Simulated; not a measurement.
Computed results, one entry a study.

```
AlN (model cell, started as CsCl type): from the cell to its phonons
1.0
     2.56978    0.00000    0.00000
     0.00000    2.56978    0.00000
     0.00000    0.00000    2.56978
Al N
1 1
Direct
  0.00000 0.00000 0.00000
  0.50000 0.50000 0.50000
# method: DFT LDA, scalar-relativistic, plane waves, PAW; PAW set soft_1
# program: unnamed code
# settings of one run: cutoff 420 eV, 16×16×16 k-mesh, 4×4×4 q-mesh, Methfessel-Paxton occupations, smearing width 0.2 eV, PAW set soft 1
# cost: 5 runs, 1.8 min in all on 4 threads of Arm Neoverse V1, shared host (the runs of this entry)
# notes: The structure was built from a prototype and need not be the compound’s stable phase. The program’s warnings: vibrations at or below zero. With no gap, or one that is small against the smearing, the frequencies hang on the k mesh and the smearing, most of all near Kohn anomalies. The PAW files were made for PBE and serve the other functionals too. The starting cell was built on a prototype and not taken from a measurement, so the phase need not exist. These are harmonic frequencies at zero temperature: anharmonic shifts, linewidths and thermal expansion are left out.
# space group after relaxation (within 0.01 Å): Pm-3m
# volume per atom: 8.49 Å³
# electronic character: no gap on this mesh
# highest optical mode at the zone centre (no LO-TO term): -270 cm⁻¹
# lowest optical zone-centre mode: -270 cm⁻¹
# lowest mode on the q mesh (acoustic modes at Γ apart): -1120 cm⁻¹
# highest frequency on the path or at a solved wavevector: 593 cm⁻¹
# imaginary modes on the 4×4×4 q mesh: yes
```

[Logs are printed without paths, hosts, clocks, repeated set-up lines and the standing remarks that a program may print on its own settings, such as how far it seeks lower states.]

[Hosts, paths, dates, database ids (printed as entryN), source tags and the programs' standing remarks are cut or masked in the printed files.]
